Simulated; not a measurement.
# Band gap of CaI2 (2H monolayer) from density functionals to GW, part 2 of 2

What gap does each level of theory give for CaI2 (2H monolayer), and in what time?

Density functionals, hybrids and G0W0, plane waves, PAW. Known limits of the many-body steps: finite bands, screening cutoff and k mesh; no spin-orbit coupling in G0W0; screening cutoff under 40 eV in some runs.

So far. Step 6 (PBE0 on the 3×3×1 mesh): Over mesh and listed points the gap is 5.039 eV, from k = Γ to k = (0.500, 0.000, 0.000). The least direct gap found is 5.223 eV, at k = (0.500, 0.000, 0.000). On the 3×3×1 mesh alone the same run gives 5.255 eV, so that mesh misses an edge of PBE0: 5.255 − 5.039 = +0.216 eV. PBE0 against HSE06: 5.039 − 4.332 = +0.707 eV, with the same mesh, files and cutoff, and both edges at the same k points.

In doubt: masses and optical values from hybrid runs of this build are listed as unsure (step 8), which bears on the screening that GW takes from such a start.

### Step 8. G0W0@HSE06, 6×6×1 mesh, 317 empty bands, screening to 42 eV

This step: G0W0 on HSE06, plane waves, PAW.

The input, input.yaml:

```yaml
crystal:
  lattice:
    - [4.3768936051, 0.0, 0.0]
    - [-2.1884468026, 3.7905010517, 0.0]
    - [0.0, 0.0, 31.0]
  atoms:
    - { symbol: Ca, position: [0.3333333333, 0.6666666667, 0.5] }
    - { symbol: I, position: [0.6666666667, 0.3333333333, 0.5627600542] }
    - { symbol: I, position: [0.6666666667, 0.3333333333, 0.4372399458] }
  periodic: [true, true, false]
kpoints:
  mp_grid: { grid: [6, 6, 1] }
hamiltonian:
  xc: hse06
scf:
  occupations: { method: fixed }
gw:
  n_empty_bands: 317
  ecut_chi: 42.0
  qp_bands: [v2, c2]
  qp_kpoints: band_edges
  screening: { model: contour_deformation }
```

The run is started by

```console
$ dft run input.yaml --threads 4 --pin off --max-ram 13824MiB --backend cpu --events-out ev --progress --plain --runs-dir out
```

Numbers of over 12 decimals in the logs are rounded to 6 here.

Log:

```text
[...]
Crystal: 3 atoms, lattice volume = 514.309 Å³
Basis set: ecut = 420 eV, 10129 PW (Γ)
Bands: 27, of which v1, the nominal top of the filled ones, is band 22 counted from 1 (21 counted from 0)
Symmetry: 12 space group operations
[...]
k-points: 7 of 36 (time reversal used)
[...]
SCF iter   1: F=—  HF=-16847.294759 eV  |F-HF|=—  |Δ(HF+E_count)|=         —  Δρ=7.80e-4  dr2=1.28e-2  ethr=1.77e-3  ⟨swp⟩=11.7  Hψ=1025  notcnv=0
[...]
1    23     -2.2954    -5.7264    -3.2258   -10.2335  0.8369    -0.9934    -1.0141  root
     1    24     -1.3694    -5.7243    -3.0045    -9.8734  0.8473    -0.2099    -0.2248  root
[...]
6    21     -8.7291   -16.5789     1.6985   -13.9559  0.8207    -9.6652    -9.6536  root
     6    22     -7.5905   -17.1510     1.4738   -14.8745  0.8328    -8.4002    -8.3931  root
     6    23     -2.3775    -5.2627    -3.2583    -9.7255  0.8357    -1.1543    -1.1730  root
     6    24     -1.1515    -5.8527    -3.6973   -11.0802  0.8252     0.4141     0.3787  root
[key lines of the parts left out:]
Free energy (F): -16857.734929 eV
Fermi energy:    -7.418477 eV
```

Wall time 11 min (4 threads of Arm Neoverse V1, shared host); peak memory 7.4 GiB.

This step gave:

| Property | Result |
| --- | --- |
| bands summed | 339 |
| plane waves in the screening matrix | 315 |
| G0W0 gap over the corrected points | 6.137 eV |
| k of the valence top | 0, 0, 0 |
| k of the conduction bottom | 0, -0.5, 0 |
| starting gap on the mesh | 4.325 eV |
| Z at the valence top | 0.8341 |
| Z at the conduction bottom | 0.8455 |
| least direct G0W0 gap over the corrected points | 6.417 eV |

Over all 7 irreducible mesh points the G0W0 gap is 6.137 eV, from k = Γ to k = (0.000, -0.500, 0.000). The HSE06 gap of this run on the mesh is 4.325 eV. The two states that bound the G0W0 gap lie that far apart at the start, so the correction of the gap is 6.137 − 4.325 = +1.812 eV. G0W0@HSE06 against G0W0@PBE with 339 bands (a further run, in the table below): 6.137 − 5.808 = +0.329 eV, with the same mesh, files and cutoffs, and both edges at the same k points.

### Step 9. Gap and time by level

Each gap is the least one over the points named; times are wall times on shared hosts, not benchmarks. A G0W0 time includes the run's own self-consistent start. Runs with listed points see these and the mesh alone, so an edge that moves elsewhere is missed. Rows marked * are further runs, not shown as steps, whose inputs differ from the G0W0 step on the same start in the columns given; solver thresholds can differ too. Symmetry makes (0.500, 0.000, 0.000) and (0.000, -0.500, 0.000) one point.

```csv
level,mesh,"files, cutoff","bands summed, screening",points,gap (eV),valence top,conduction bottom,least direct gap (eV),time
PBE,6×6×1,"soft_2 PAW, 420 eV",-,mesh and path,3.319,Γ,"(0.500, 0.000, 0.000)",3.488,8.1 s
PBE+SOC,6×6×1,"soft_2 PAW, 420 eV",-,mesh and path,2.987,Γ,"(0.500, 0.000, 0.000)",3.319,57 s
r2SCAN,6×6×1,"soft_2 PAW, 500 eV",-,mesh and listed points,3.724,Γ,"(0.500, 0.000, 0.000)",3.889,10 s
HSE06,3×3×1,"soft_2 PAW, 420 eV",-,mesh and listed points,4.332,Γ,"(0.500, 0.000, 0.000)",4.509,49 s
PBE0,3×3×1,"soft_2 PAW, 420 eV",-,mesh and listed points,5.039,Γ,"(0.500, 0.000, 0.000)",5.223,47 s
G0W0@PBE*,6×6×1,"soft_2 PAW, 420 eV","134, 21 eV",all 7 irreducible mesh points,5.742,Γ,"(0.000, -0.500, 0.000)",6.014,43 s
G0W0@PBE*,6×6×1,"soft_2 PAW, 420 eV","339, 42 eV",all 7 irreducible mesh points,5.808,Γ,"(0.000, -0.500, 0.000)",6.084,3 min
G0W0@PBE,6×6×1,"soft_2 PAW, 420 eV","705, 70 eV",all 7 irreducible mesh points,5.982,Γ,"(0.000, -0.500, 0.000)",6.242,14 min
G0W0@PBE*,3×3×1,"soft_2 PAW, 420 eV","339, 42 eV",all 3 irreducible mesh points,5.959,Γ,"(0.000, 0.333, 0.000)",6.009,48 s
G0W0@HSE06,6×6×1,"soft_2 PAW, 420 eV","339, 42 eV",all 7 irreducible mesh points,6.137,Γ,"(0.000, -0.500, 0.000)",6.417,11 min
```

### Step 10. What came out

| Item | Value |
| --- | --- |
| PBE, over mesh and path | 3.319 eV |
| PBE+SOC, over mesh and path | 2.987 eV |
| r2SCAN, over mesh and listed points | 3.724 eV |
| HSE06, over mesh and listed points | 4.332 eV |
| PBE0, over mesh and listed points | 5.039 eV |
| G0W0@PBE (705 bands, 6×6×1), over all 7 irreducible mesh points | 5.982 eV |
| G0W0@HSE06, over all 7 irreducible mesh points | 6.137 eV |
| known limits | finite bands, screening cutoff and k mesh; no spin-orbit coupling in G0W0; screening cutoff under 40 eV in some runs |

**Reading.** The rows run from 2.987 eV (PBE+SOC) to 6.137 eV (G0W0@HSE06). They differ in mesh, plane-wave cutoff, bands and screening cutoff of G0W0 and the points over which the gap was sought as well as in level, so only pairs that share these are like for like. PBE+SOC against PBE: 2.987 − 3.319 = −0.332 eV, with the same mesh, set of files (read in its fully relativistic form for the spin-orbit run) and cutoff, and both edges at the same k points. PBE0 against HSE06: 5.039 − 4.332 = +0.707 eV, with the same mesh, files and cutoff, and both edges at the same k points. G0W0@HSE06 against G0W0@PBE with 339 bands: 6.137 − 5.808 = +0.329 eV, with the same mesh, files and cutoffs, and both edges at the same k points. G0W0@PBE (705 bands, 6×6×1) moves the gap of its own start on the mesh by 5.982 − 3.319 = +2.663 eV, between the same two levels. Both edges that PBE shows over mesh and path lie at k points where levels were corrected. Levels at other points were not corrected, so a lower G0W0 gap elsewhere in the zone is not ruled out. G0W0@HSE06 moves the gap of its own start on the mesh by 6.137 − 4.325 = +1.812 eV, between the same two levels. Both edges that HSE06 shows over mesh and listed points lie at k points where levels were corrected. Levels at other points were not corrected, so a lower G0W0 gap elsewhere in the zone is not ruled out. What spin-orbit coupling does to the G0W0 levels was not computed, so no sum with the G0W0 gap is formed. For G0W0@PBE: from 134 bands and 21 eV to 705 bands and 70 eV the gap moves by 5.982 − 5.742 = +0.240 eV (rung by rung 5.742, 5.808, 5.982 eV); bands and screening cutoff rise together, so their parts are not told apart. A line in one over the bands through the two highest rungs gives 5.982 + (5.982 − 5.808) × 339 / (705 − 339) = 6.143 eV, and through the pair below 5.808 + (5.808 − 5.742) × 134 / (339 − 134) = 5.851 eV. The two differ by 0.292 eV, not under the 0.030 eV asked, so the law does not hold well over these rungs and the limit is not known. The other G0W0 rows are shown at one basis each (339 bands), so their distance from the limit is not known here. With the 3×3×1 mesh in place of the 6×6×1 mesh and all else as in the G0W0@PBE row with 339 bands, the gap differs by 5.959 − 5.808 = +0.151 eV, and that of the start by 3.481 − 3.319 = +0.162 eV; an edge lies at another k point, so this need not be the shift of one pair of states. For G0W0@PBE (705 bands, 6×6×1): the program marks 2 of the 28 corrected levels as in doubt (energies apart), neither edge state among them. The G0W0 runs are scalar-relativistic. G0W0 is shown with one set of atomic data (soft_2 PAW), so the error from the files is not known here. A screening cutoff under 40 eV is crude: G0W0@PBE with 134 bands at 21 eV. Failed or unusable runs of this series, left out of the table: G0W0@PBE (6×6×1 mesh, soft_2 PAW files, 420 eV, 1256 empty bands) reached its time limit after 25 min.

[Paths, hosts, dates, memory and timing lines, banners, echoed tables and standing remarks are left out of the program output.]

[Logs are printed without paths, hosts, clocks, repeated set-up lines and the standing remarks that a program may print on its own settings, such as how far it seeks lower states.]

[Runs of the session that timed out or met a known fault of the program may be left out.]

[Cells called generated may have been cut or substituted from an entry of the Crystallography Open Database or the Materials Project.]

[Hosts, paths, dates, database ids (printed as entryN), source tags and the programs' standing remarks are cut or masked in the printed files.]
